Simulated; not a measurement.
# ZrB2/GaN/TaC: conductance for both polarities, part 4 of 6

Aim: does the conductance of ZrB2/GaN/TaC change when the barrier's polarity is reversed? The lower electrode is ZrB2 AlB2(0001), the upper one TaC rock salt(111); the barrier is GaN zinc blende(111) (whole bilayers). In the first transport cell, after relaxation, the nearest pair of electrode and barrier is Zr–N at 2.52 Å, at a slant, at the lower face and C–Ga at 2.50 Å, at a slant, at the upper one. All share a net of side 3.217 Å, which strains the lower electrode by +1.2 %, the upper one by +1.6 % and the barrier by +0.0 %, against typed lattice constants near PBE's. The first steps treat the bulk electrodes alone.

PBE DFT, plane waves, PAW files (the session's first sound run).

So far, transmission at the Fermi level (a spin, zone mean): step 5 (the open system: T(E), polarity N face on the lower …) 0.0318. Also channels of the lower lead: step 5 0.340.

## (6) Conductance on a fine mesh, polarity N face on the lower electrode, gap between the electrodes 12.16 Å

Level of this step: PBE DFT, plane waves, PAW files; ballistic transmission by layer matching between semi-infinite leads.

The conductance needs T(E) within ten thermal energies of the Fermi level, on steps under 1.5 kT, and a finer mesh (30×30), since the current can rest on few wavevectors.

File input.yaml:

```yaml
crystal:
  lattice:
    - [3.217, 0.0, 0.0]
    - [-1.6085, 2.786003724, 0.0]
    - [0.0, 0.0, 68.3904200987]
  atoms:
    - { symbol: Zr, position: [0.0, 0.0, 0.1023535166] }
    - { symbol: B, position: [0.33333333, 0.66666667, 0.1280557672] }
    - { symbol: B, position: [0.66666667, 0.33333333, 0.1280557672] }
    - { symbol: Zr, position: [0.0, 0.0, 0.1537580178] }
    - { symbol: B, position: [0.33333333, 0.66666667, 0.1794602684] }
    - { symbol: B, position: [0.66666667, 0.33333333, 0.1794602684] }
    - { symbol: Zr, position: [0.0, 0.0, 0.205162519] }
    - { symbol: B, position: [0.33333333, 0.66666667, 0.2308647696] }
    - { symbol: B, position: [0.66666667, 0.33333333, 0.2308647696] }
    - { symbol: Zr, position: [0.0, 0.0, 0.2565670202] }
    - { symbol: B, position: [0.33333333, 0.66666667, 0.2822692708] }
    - { symbol: B, position: [0.66666667, 0.33333333, 0.2822692708] }
    - { symbol: Zr, position: [0.0, 0.0, 0.3079715214] }
    - { symbol: B, position: [0.33333333, 0.66666667, 0.333673772] }
    - { symbol: B, position: [0.66666667, 0.33333333, 0.333673772] }
    - { symbol: Zr, position: [0.0, 0.0, 0.3593760226] }
    - { symbol: B, position: [0.33333333, 0.66666667, 0.3850782732] }
    - { symbol: B, position: [0.66666667, 0.33333333, 0.3850782732] }
    - { symbol: Zr, position: [0.0, 0.0, 0.4107805238] }
    - { symbol: B, position: [0.33333333, 0.66666667, 0.4364827744] }
    - { symbol: B, position: [0.66666667, 0.33333333, 0.4364827744] }
    - { symbol: Zr, position: [0.0, 0.0, 0.4612309079] }
    - { symbol: "N", position: [0.33333333, 0.66666667, 0.4861511674] }
    - { symbol: Ga, position: [0.66666667, 0.33333333, 0.4980186484] }
    - { symbol: "N", position: [0.66666667, 0.33333333, 0.5260309141] }
    - { symbol: Ga, position: [0.0, 0.0, 0.5365504779] }
    - { symbol: "N", position: [0.0, 0.0, 0.5645621208] }
    - { symbol: Ga, position: [0.33333333, 0.66666667, 0.5751280192] }
    - { symbol: "N", position: [0.33333333, 0.66666667, 0.6031704184] }
    - { symbol: Ga, position: [0.66666667, 0.33333333, 0.6145648167] }
    - { symbol: C, position: [0.0, 0.0, 0.6390234077] }
    - { symbol: Ta, position: [0.33333333, 0.66666667, 0.65486947] }
    - { symbol: C, position: [0.66666667, 0.33333333, 0.6735446248] }
    - { symbol: Ta, position: [0.0, 0.0, 0.6922197797] }
    - { symbol: C, position: [0.33333333, 0.66666667, 0.7108949346] }
    - { symbol: Ta, position: [0.66666667, 0.33333333, 0.7295700895] }
    - { symbol: C, position: [0.0, 0.0, 0.7482452444] }
    - { symbol: Ta, position: [0.33333333, 0.66666667, 0.7669203992] }
    - { symbol: C, position: [0.66666667, 0.33333333, 0.7855955541] }
    - { symbol: Ta, position: [0.0, 0.0, 0.804270709] }
    - { symbol: C, position: [0.33333333, 0.66666667, 0.8229458639] }
    - { symbol: Ta, position: [0.66666667, 0.33333333, 0.8416210187] }
    - { symbol: C, position: [0.0, 0.0, 0.8602961736] }
    - { symbol: Ta, position: [0.33333333, 0.66666667, 0.8789713285] }
    - { symbol: C, position: [0.66666667, 0.33333333, 0.8976464834] }
kpoints:
  mp_grid: { grid: [12, 12, 1] }
scf:
  occupations: { method: fermi_dirac, width: 0.1 }
  max_iter: 150
hamiltonian:
  xc: pbe
output:
  transmission:
    kmesh: [30, 30]
    e_range: [-0.26, 0.27]
    de: 0.0375
    leads: [[9, 12], [37, 39]]
```

Launch:

```
$ dft run input.yaml --threads 4 --pin off --max-ram 12288MiB --backend cpu --events-out ev --progress --plain --runs-dir out
```

Numbers of over 12 decimals in the logs are rounded to 6 here.

Output:

```text
[...]
Crystal: 45 atoms, lattice volume = 612.954 Å³
Basis set: ecut = 420 eV, 12229 PW (Γ)
Bands: 212, of which v1, the nominal top of the filled ones, is band 167 counted from 1 (166 counted from 0)
Symmetry: 6 space group operations
[...]
k-points: 19 of 144 (time reversal used)
[...]
SCF iter   1: F=—  HF=-123882.223459 eV  |F-HF|=—  |Δ(HF+E_count)|=         —  Δρ=1.20e-2  dr2=8.07e1  ethr=1.77e-3  ⟨swp⟩=7.1  Hψ=18205  notcnv=0  defer=92
[...]
SCF iter  11: F=-123881.633975 eV  HF=-123881.633975 eV  |F-HF|=4.12e-8  |Δ(HF+E_count)|=   1.09e-8  Δρ=1.73e-6  dr2=6.79e-8  ethr=3.00e-11  ⟨swp⟩=16.7  Hψ=15668  notcnv=0
SCF 1 converged in 11 iterations: F = -123881.633975 eV  dr2 = 6.79e-8
[...]
transmission: 540 of 5369 steps passed
transmission: 1075 of 5369 steps passed
[...]
transmission: 5369 of 5369 steps passed
SCF converged after 11 iterations
Free energy (F): -123881.633975 eV
[...]
Internal energy: -123881.287095 eV  (E = F + TS)
E sigma→0 (E₀):  -123881.460535 eV
Entropy (-TS):   -0.346880 eV (-7.708 meV/atom)
Fermi energy:    11.919339 eV
[...]
--- Band table (eV; the first three rows and the last of 19) ---
  k-point 0: bands = [... 163 lower, 11.8239, 11.9609, 11.9609, 12.0606, 12.0606, 12.1106, 12.1500, 12.1500, ... 41 higher]
  k-point 1: bands = [... 163 lower, 11.8638, 11.9457, 12.0439, 12.0856, 12.1145, 12.2465, 12.2866, 12.4098, ... 41 higher]
  k-point 2: bands = [... 163 lower, 11.2467, 11.2628, 11.5944, 11.6537, 11.8462, 12.2290, 12.2379, 12.3998, ... 41 higher]
  k-point 18: bands = [... 163 lower, 11.9872, 11.9872, 12.1675, 12.5829, 12.5908, 12.5941, 13.1073, 13.1403, ... 41 higher]
--- Transmission ---
  basis      : 85 plane waves across, 59 finite elements along
  points     : 91, standing for a mesh of 30 x 30
  filling    : by the input's occupations and mesh, since the crystals that have channels conduct as metals do. If one of these is a semiconductor, that mesh has misplaced its level
[...]
filled         : 33.9 meV under the level at which it is neutral
    channels       : 2.877778e-1 a spin
    conductance    : 2.6403e14 S/m² at 300 K; may be off by some 0.0 % by where its bands' edges are placed, 21.9 % from the k-mesh, 7.0 % from the distance to neutral
    slowest decay  : 0.0058 /Å at (0.3000, 0.1667)
[...]
filled         : 13.0 meV under the level at which it is neutral
    channels       : 1.313333e0 a spin
[...]
slowest decay  : 0.2374 /Å at (0.3333, 0.3333)
  junction   : crystal 0 to crystal 1, 19.12 to 52.56 Å
    transmission   : 1.843687e-2 a spin
    conductance    : 1.0649e13 S/m² at 300 K (8.6304e12 on every other point, 1.0403e13 on every other energy)
    error estimate : 2.3 % from the energy spacing and 0.2 % from band edges of the leads and from resonances (wavevectors taken as independent; lower de), 36.4 % from the k-mesh, 89.3 % from the steps of its leads' Hamiltonians or their offsets (lay more layers), 3.2 % from the distance to neutral
    resistance     : 9.1566e-2 Ω µm² beyond half of each lead's own
```

It took 3.2 min on 4 threads of Arm Neoverse V2, shared host; peak memory 3.9 GiB.

Numbers from this step:

```yaml
transmission_at_the_fermi_level_a_spin_zone_mean: 0.01844
channels_of_the_lower_lead: 0.2878
channels_of_the_upper_lead: 1.313
ballistic_conductance_of_the_lower_lead: 2.64e14 S/m²
ballistic_conductance_of_the_upper_lead: 1.13e15 S/m²
junction_conductance: 1.06e13 S/m²
error_estimates_by_source_in_the_log_s_order: 2.3, 0.2, 36.4, 89.3, 3.2 %
resistance_area_product_beyond_the_leads: 0.09157 Ω um²
```

One spin. Table of transmission, zone mean by energy, zero at the Fermi level:

```csv
energy (eV),"transmission, zone mean"
-0.260,1.9e-4
-0.223,6.5e-4
-0.185,0.00129
-0.147,0.00455
-0.110,0.00885
-0.072,0.00825
-0.035,0.00897
0.003,0.0184
0.040,0.0110
0.077,0.00737
0.115,0.0188
0.152,0.00993
0.190,0.00914
0.228,0.0118
0.265,0.00326
```

One spin. Open channels, zone mean against energy, zero at the Fermi level:

```csv
energy (eV),lower lead,upper lead
-0.260,0.181,1.23
-0.223,0.188,1.25
-0.185,0.241,1.25
-0.147,0.281,1.27
-0.110,0.314,1.28
-0.072,0.288,1.27
-0.035,0.288,1.28
0.003,0.288,1.31
0.040,0.314,1.34
0.077,0.348,1.35
0.115,0.401,1.37
0.152,0.417,1.41
0.190,0.443,1.39
0.228,0.443,1.38
0.265,0.457,1.39
```

Transmission over k1 and k2. At 0.0025 eV from the Fermi level; zeros and values more than six decades under the largest are shown at that floor.

log10 of the mean of each cell; the least values stand at a floor. Values, 12 rows by 16 columns:
```
-6.1 -6.1 -6.1 -4.6 -4.0 -4.1 -6.1 -6.1 -6.1 -6.1 -4.4 -4.1 -6.1 -4.2 -4.2 -5.4
-4.0 -6.1 -6.1 -6.1 -4.2 -3.4 -6.1 -6.1 -6.1 -6.1 -4.0 -3.9 -6.1 -6.1 -5.3 -3.9
-4.0 -4.6 -6.1 -6.1 -6.1 -3.4 -3.4 -6.1 -6.1 -6.1 -6.1 -3.9 -6.1 -6.1 -6.1 -6.1
-3.7 -4.0 -3.4 -3.5 -6.1 -6.1 -4.5 -6.1 -6.1 -6.1 -3.3 -3.5 -4.0 -3.7 -4.2 -3.9
-6.1 -6.1 -6.1 -3.4 -3.8 -4.2 -0.9 -0.4 -0.9 -1.9 -3.4 -4.0 -6.1 -6.1 -6.1 -6.1
-6.1 -6.1 -6.1 -6.1 -6.1 -4.3 -0.5 -0.5 -0.5 -0.5 -2.3 -6.1 -6.1 -6.1 -6.1 -6.1
-6.1 -6.1 -6.1 -6.1 -6.1 -6.1 -1.6 -0.4 -0.5 -0.3 -1.0 -4.8 -6.1 -6.1 -6.1 -6.1
-3.8 -4.6 -3.9 -4.4 -4.3 -3.2 -3.4 -6.1 -1.0 -1.0 -2.6 -4.8 -3.3 -3.2 -4.0 -6.1
-4.0 -4.6 -4.3 -4.0 -4.0 -3.7 -6.1 -6.1 -6.1 -4.7 -3.9 -6.1 -6.1 -4.5 -3.8 -3.8
-3.7 -5.3 -6.1 -6.1 -4.3 -3.7 -6.1 -6.1 -6.1 -6.1 -3.2 -3.8 -6.1 -6.1 -6.1 -4.6
-4.3 -4.4 -5.0 -6.1 -4.9 -4.1 -6.1 -6.1 -6.1 -6.1 -4.1 -3.6 -5.1 -6.1 -6.1 -6.1
-6.1 -5.5 -3.8 -3.9 -4.4 -3.6 -6.1 -6.1 -6.1 -6.1 -4.2 -3.7 -4.1 -3.9 -6.1 -6.1
```
Columns: k1 (b1) from -0.5 to 0.467; rows upwards: k2 (b2) from -0.5 to 0.467.

G = 1.1e13 S/m² (1/G = 0.0939 Ω µm²). The largest error estimate is 89 %, from the leads' potential steps. In the worse lead the potential repeats within 89 meV, which the program flags as too much for a lead, so G carries that doubt. By hand, Landauer's formula with T at one energy: G = (e²/h) ΣT / A = 3.874e-5 S × 0.0369 / 8.963 Å² = 1.6e13 S/m², with T summed over both spins. The printed value averages T over the Fermi window and is 0.67 times this.

## (7) Relaxation, box 37.1 Å, polarity Ga face on the lower electrode

This step: PBE DFT, plane waves, PAW files.

System of this step: ZrB2/GaN/TaC. The cell holds 18 atoms: 4 B, 2 Zr, 4 Ga, 4 N, 2 C and 2 Ta. Its edges and angles: a = 3.217 Å, b = 3.217 Å, c = 37.139 Å, α = 90.0°, β = 90.0°, γ = 120.0°. Vacuum lies along c.

The new interface needs a relaxation of its own, since bond lengths at the faces set the dipole and the overlap. A short slab in vacuum serves: only the barrier and the layers next to it are taken over, and later cells can add or drop layers in the barrier's middle. The dipole correction removes the field that unlike faces would set up across the vacuum.

File input.yaml:

```yaml
crystal:
  lattice:
    - [3.217, 0.0, 0.0]
    - [-1.6085, 2.786003724, 0.0]
    - [0.0, 0.0, 37.138791113]
  atoms:
    - { symbol: B, position: [0.33333333, 0.66666667, 0.2154081961] }
    - { symbol: B, position: [0.66666667, 0.33333333, 0.2154081961] }
    - { symbol: Zr, position: [0.0, 0.0, 0.2628126265] }
    - { symbol: B, position: [0.33333333, 0.66666667, 0.310217057] }
    - { symbol: B, position: [0.66666667, 0.33333333, 0.310217057] }
    - { symbol: Zr, position: [0.0, 0.0, 0.3576214874] }
    - { symbol: Ga, position: [0.33333333, 0.66666667, 0.4217410739] }
    - { symbol: "N", position: [0.0, 0.0, 0.4394256539] }
    - { symbol: Ga, position: [0.0, 0.0, 0.4924793937] }
    - { symbol: "N", position: [0.66666667, 0.33333333, 0.5101639736] }
    - { symbol: Ga, position: [0.66666667, 0.33333333, 0.5632177135] }
    - { symbol: "N", position: [0.33333333, 0.66666667, 0.5809022934] }
    - { symbol: Ga, position: [0.33333333, 0.66666667, 0.6339560332] }
    - { symbol: "N", position: [0.0, 0.0, 0.6516406132] }
    - { symbol: C, position: [0.33333333, 0.66666667, 0.6812592401] }
    - { symbol: Ta, position: [0.66666667, 0.33333333, 0.7157034281] }
    - { symbol: C, position: [0.0, 0.0, 0.750147616] }
    - { symbol: Ta, position: [0.33333333, 0.66666667, 0.7845918039] }
kpoints:
  mp_grid: { grid: [8, 8, 1] }
scf:
  occupations: { method: fermi_dirac, width: 0.1 }
  max_iter: 150
hamiltonian:
  xc: pbe
efield:
  axis: 3
  dipole_correction: true
relax:
  f_tol: 0.04
  max_steps: 90
output:
  forces: true
```

Output:

```text
[...]
Crystal: 18 atoms, lattice volume = 332.859 Å³
Basis set: ecut = 420 eV, 6617 PW (Γ), exchange–correlation on 48×48×500 points (8 copies of the dense FFT grid, shifted against one another)
Bands: 89, of which v1, the nominal top of the filled ones, is band 71 counted from 1 (70 counted from 0)
Symmetry: 6 space group operations
[...]
k-points: 10 of 64 (time reversal used)
[...]
SCF iter   1: F=—  HF=-46025.341465 eV  |F-HF|=—  |Δ(HF+E_count)|=         —  Δρ=1.55e-2  dr2=7.65e1  ethr=1.77e-3  p=-0.007 e·Å  D=-3.74e-3 V/Å  ΔV_dip=0.14 eV  dr2_dipole=8.00e1  V_vac-E_F(+/−)=5.48/5.35 eV  ⟨swp⟩=7.5  Hψ=4148  notcnv=0  defer=23
[...]
SCF iter  12: F=-46024.586363 eV  HF=-46024.586363 eV  |F-HF|=2.72e-7  |Δ(HF+E_count)|=   4.72e-8  Δρ=4.57e-6  dr2=3.04e-7  ethr=2.82e-8  p=0.069 e·Å  D=3.72e-2 V/Å  ΔV_dip=-1.38 eV  dr2_dipole=1.32e-7  V_vac-E_F(+/−)=4.70/6.08 eV  ⟨swp⟩=4.0  Hψ=2535  notcnv=0
[...]
SCF 1 converged in 12 iterations: F = -46024.586363 eV  dr2 = 3.04e-7
[...]
relax step   1: F+E_penalty+E_count = -46024.58636299 eV  Δ(F+E_penalty+E_count) = +0.000e0 eV  max|allowed force component| = 7.734e0 eV/Å  Δτ_max = 0.0000 Å  (12 SCF iters, dr2 threshold 4.00e-5 eV, accepted)
[...]
SCF iter   1: F=—  HF=-46025.996592 eV  |F-HF|=—  |Δ(HF+E_count)|=         —  Δρ=1.67e-2  dr2=2.84e1  ethr=3.10e-3  p=0.069 e·Å  D=3.72e-2 V/Å  ΔV_dip=-1.38 eV  dr2_dipole=2.19e1  V_vac-E_F(+/−)=4.82/6.20 eV  ⟨swp⟩=5.2  Hψ=2212  notcnv=0  defer=16
[...]
SCF iter   9: F=-46025.598515 eV  HF=-46025.598559 eV  |F-HF|=4.46e-5  |Δ(HF+E_count)|=   7.81e-6  Δρ=5.72e-5  dr2=3.10e-5  ethr=7.04e-8  p=0.060 e·Å  D=3.28e-2 V/Å  ΔV_dip=-1.22 eV  dr2_dipole=1.56e-5  V_vac-E_F(+/−)=4.63/5.84 eV  ⟨swp⟩=3.3  Hψ=3527  notcnv=0
SCF 2 converged in 9 iterations: F = -46025.598515 eV  dr2 = 3.10e-5
relax step   2: F+E_penalty+E_count = -46025.59851478 eV  Δ(F+E_penalty+E_count) = -1.012e0 eV  max|allowed force component| = 5.331e0 eV/Å  Δτ_max = 0.1990 Å  (9 SCF iters, dr2 threshold 1.00e-4 eV, accepted)
SCF iter   1: F=—  HF=-46027.360905 eV  |F-HF|=—  |Δ(HF+E_count)|=         —  Δρ=2.06e-2  dr2=1.97e1  ethr=3.10e-3  p=0.060 e·Å  D=3.28e-2 V/Å  ΔV_dip=-1.22 eV  dr2_dipole=1.46e1  V_vac-E_F(+/−)=4.75/5.97 eV  ⟨swp⟩=5.0  Hψ=2504  notcnv=0  defer=11
[...]
SCF iter   8: F=-46026.946191 eV  HF=-46026.946208 eV  |F-HF|=1.66e-5  |Δ(HF+E_count)|=   5.26e-6  Δρ=4.35e-5  dr2=2.29e-5  ethr=7.04e-8  p=0.055 e·Å  D=2.97e-2 V/Å  ΔV_dip=-1.10 eV  dr2_dipole=3.15e-6  V_vac-E_F(+/−)=4.68/5.78 eV  ⟨swp⟩=3.7  Hψ=3827  notcnv=0
SCF 3 converged in 8 iterations: F = -46026.946191 eV  dr2 = 2.29e-5
relax step   3: F+E_penalty+E_count = -46026.94619108 eV  Δ(F+E_penalty+E_count) = -1.348e0 eV  max|allowed force component| = 3.767e0 eV/Å  Δτ_max = 0.1919 Å  (8 SCF iters, dr2 threshold 1.00e-4 eV, accepted)
[... from here on, the SCF cycles and remarks between the steps are left out ...]
relax step   4: F+E_penalty+E_count = -46027.73934964 eV  Δ(F+E_penalty+E_count) = -7.932e-1 eV  max|allowed force component| = 1.186e0 eV/Å  Δτ_max = 0.1967 Å  (7 SCF iters, dr2 threshold 1.00e-4 eV, accepted)
relax step   5: F+E_penalty+E_count = -46027.98436612 eV  Δ(F+E_penalty+E_count) = -2.450e-1 eV  max|allowed force component| = 6.818e-1 eV/Å  Δτ_max = 0.2000 Å  (8 SCF iters, dr2 threshold 1.00e-4 eV, accepted)
relax step   6: F+E_penalty+E_count = -46028.12980682 eV  Δ(F+E_penalty+E_count) = -1.454e-1 eV  max|allowed force component| = 2.722e-1 eV/Å  Δτ_max = 0.2000 Å  (8 SCF iters, dr2 threshold 4.61e-5 eV, accepted)
relax step   7: F+E_penalty+E_count = -46028.17304293 eV  Δ(F+E_penalty+E_count) = -4.324e-2 eV  max|allowed force component| = 1.993e-1 eV/Å  Δτ_max = 0.1850 Å  (10 SCF iters, dr2 threshold 1.18e-5 eV, accepted)
relax step   8: F+E_penalty+E_count = -46028.18563818 eV  Δ(F+E_penalty+E_count) = -1.260e-2 eV  max|allowed force component| = 3.758e-1 eV/Å  Δτ_max = 0.1079 Å  (8 SCF iters, dr2 threshold 6.33e-6 eV, accepted)
relax step   9: F+E_penalty+E_count = -46028.19440841 eV  Δ(F+E_penalty+E_count) = -8.770e-3 eV  max|allowed force component| = 1.304e-1 eV/Å  Δτ_max = 0.0936 Å  (6 SCF iters, dr2 threshold 7.57e-5 eV, accepted)
relax step  10: F+E_penalty+E_count = -46028.19587656 eV  Δ(F+E_penalty+E_count) = -1.468e-3 eV  max|allowed force component| = 3.026e-2 eV/Å  Δτ_max = 0.0301 Å  (7 SCF iters, dr2 threshold 2.05e-6 eV, accepted)
[...]
SCF iter   2: F=-46028.195877 eV  HF=-46028.195877 eV  |F-HF|=5.23e-8  |Δ(HF+E_count)|=   5.75e-5  Δρ=2.95e-6  dr2=8.41e-8  ethr=7.04e-11  p=0.056 e·Å  D=3.03e-2 V/Å  ΔV_dip=-1.13 eV  dr2_dipole=1.66e-9  V_vac-E_F(+/−)=4.71/5.84 eV  ⟨swp⟩=3.2  Hψ=3822  notcnv=0
[...]
SCF 11 converged in 2 iterations: F = -46028.195877 eV  dr2 = 8.41e-8
relax step  11: F+E_penalty+E_count = -46028.19587694 eV  Δ(F+E_penalty+E_count) = -3.794e-7 eV  max|allowed force component| = 3.028e-2 eV/Å  Δτ_max = 0.0000 Å  (2 SCF iters, accepted)
SCF converged after 2 iterations
Free energy (F): -46028.195877 eV
[...]
Internal energy: -46027.909684 eV  (E = F + TS)
E sigma→0 (E₀):  -46028.052780 eV
Entropy (-TS):   -0.286193 eV (-15.900 meV/atom)
Fermi energy:    6.034272 eV
Dipole field:    D = 0.030306 V/Å  (p = 0.055749 e·Å, saw-weighted, corrected)
Work function:   Φ+ = 4.7130 eV   Φ− = 5.8393 eV
[...]
--- Forces (eV/Å), atoms counted from 1 ---
  atom   1  B     -0.00000000     0.00000000    -0.00261685
  atom   2  B      0.00000000    -0.00000000     0.00236949
  atom   3  Zr    -0.00000000     0.00000000     0.00096399
  atom   4  B     -0.00000000     0.00000000    -0.00399685
  atom   5  B      0.00000000    -0.00000000    -0.00306364
  atom   6  Zr     0.00000000    -0.00000000     0.00110070
  atom   7  Ga     0.00000000    -0.00000000     0.00178054
  atom   8  N     -0.00000000     0.00000000    -0.01082219
  atom   9  Ga     0.00000000    -0.00000000     0.01027060
  atom  10  N     -0.00000000     0.00000000    -0.00731550
  atom  11  Ga     0.00000000    -0.00000000    -0.00646913
  atom  12  N     -0.00000000     0.00000000     0.00011002
  atom  13  Ga     0.00000000    -0.00000000     0.01077830
  atom  14  N     -0.00000000     0.00000000    -0.00066464
  atom  15  C      0.00000000    -0.00000000    -0.00294667
  atom  16  Ta     0.00000000    -0.00000000    -0.01365798
  atom  17  C     -0.00000000     0.00000000     0.03026527
  atom  18  Ta     0.00000000    -0.00000000    -0.00630974
  max |Σ_I F_I| component: 2.24e-4 eV/Å
--- Relaxed structure (11 steps of the walk, 11 accepted, 0 SCFs on fresh bases) ---
  F+E_penalty+E_count = -46028.19587694 eV   max|allowed force component| = 3.028e-2 eV/Å
  atoms:
    - { symbol: B, position: [0.333333, 0.666667, 0.213254] }
    - { symbol: B, position: [0.666667, 0.333333, 0.213301] }
    - { symbol: Zr, position: [-3.56778241910775e-17, -2.330097692344727e-17, 0.256698] }
    - { symbol: B, position: [0.333333, 0.666667, 0.305442] }
    - { symbol: B, position: [0.666667, 0.333333, 0.305829] }
    - { symbol: Zr, position: [-3.5433487231818265e-17, -2.3300976923447298e-17, 0.351621] }
    - { symbol: Ga, position: [0.333333, 0.666667, 0.412880] }
    - { symbol: N, position: [-4.1241955685910266e-17, -2.3300976923447298e-17, 0.430706] }
    - { symbol: Ga, position: [-3.896917509685296e-17, -2.330097692344731e-17, 0.484824] }
    - { symbol: N, position: [0.666667, 0.333333, 0.500986] }
    - { symbol: Ga, position: [0.666667, 0.333333, 0.555717] }
    - { symbol: N, position: [0.333333, 0.666667, 0.571097] }
    - { symbol: Ga, position: [0.333333, 0.666667, 0.627898] }
[...]
- { symbol: C, position: [0.333333, 0.666667, 0.711092] }
    - { symbol: Ta, position: [0.666667, 0.333333, 0.735696] }
    - { symbol: C, position: [3.67561020649808e-17, -2.3300976923447807e-17, 0.777941] }
    - { symbol: Ta, position: [0.333333, 0.666667, 0.804704] }
```

Elapsed: 67 s, on 4 threads; peak memory 1.1 GiB.

The steps of the relaxation:

```csv
step,energy less that of the first step (eV),largest force component (eV/Å)
1,0.0000,7.7343
2,-1.0122,5.3312
3,-2.3598,3.7673
4,-3.1530,1.1861
5,-3.3980,0.6818
6,-3.5434,0.2722
7,-3.5867,0.1993
8,-3.5993,0.3758
9,-3.6080,0.1304
10,-3.6095,0.0303
11,-3.6095,0.0303
```

The run keeps the 6 symmetry operations that it works with, so distortions that break them were not tested.

The atoms that moved most (Å):

```csv
atom,dx,dy,dz,length
C15,0.000,0.000,1.108,1.108
C17,0.000,0.000,1.032,1.032
Ta18,0.000,0.000,0.747,0.747
Ta16,0.000,0.000,0.743,0.743
N14,0.000,0.000,-0.535,0.535
N12,0.000,0.000,-0.364,0.364
N10,0.000,0.000,-0.341,0.341
Ga7,0.000,0.000,-0.329,0.329
```

Numbers from this step:

```
free energy  : -46028.1959 eV
Fermi energy : 6.034 eV
```

The largest force component on a free atom ends at 0.030 eV/Å. At one or more of this run's solves the program warned of density in the dipole ramp over its bound, where dipole, forces and levels can be off.

(Continued in part 5 of 6.)

[Logs are printed without paths, hosts, clocks, repeated set-up lines and the standing remarks that a program may print on its own settings, such as how far it seeks lower states.]

[Hosts, paths, dates, database ids (printed as entryN), source tags and the programs' standing remarks are cut or masked in the printed files.]
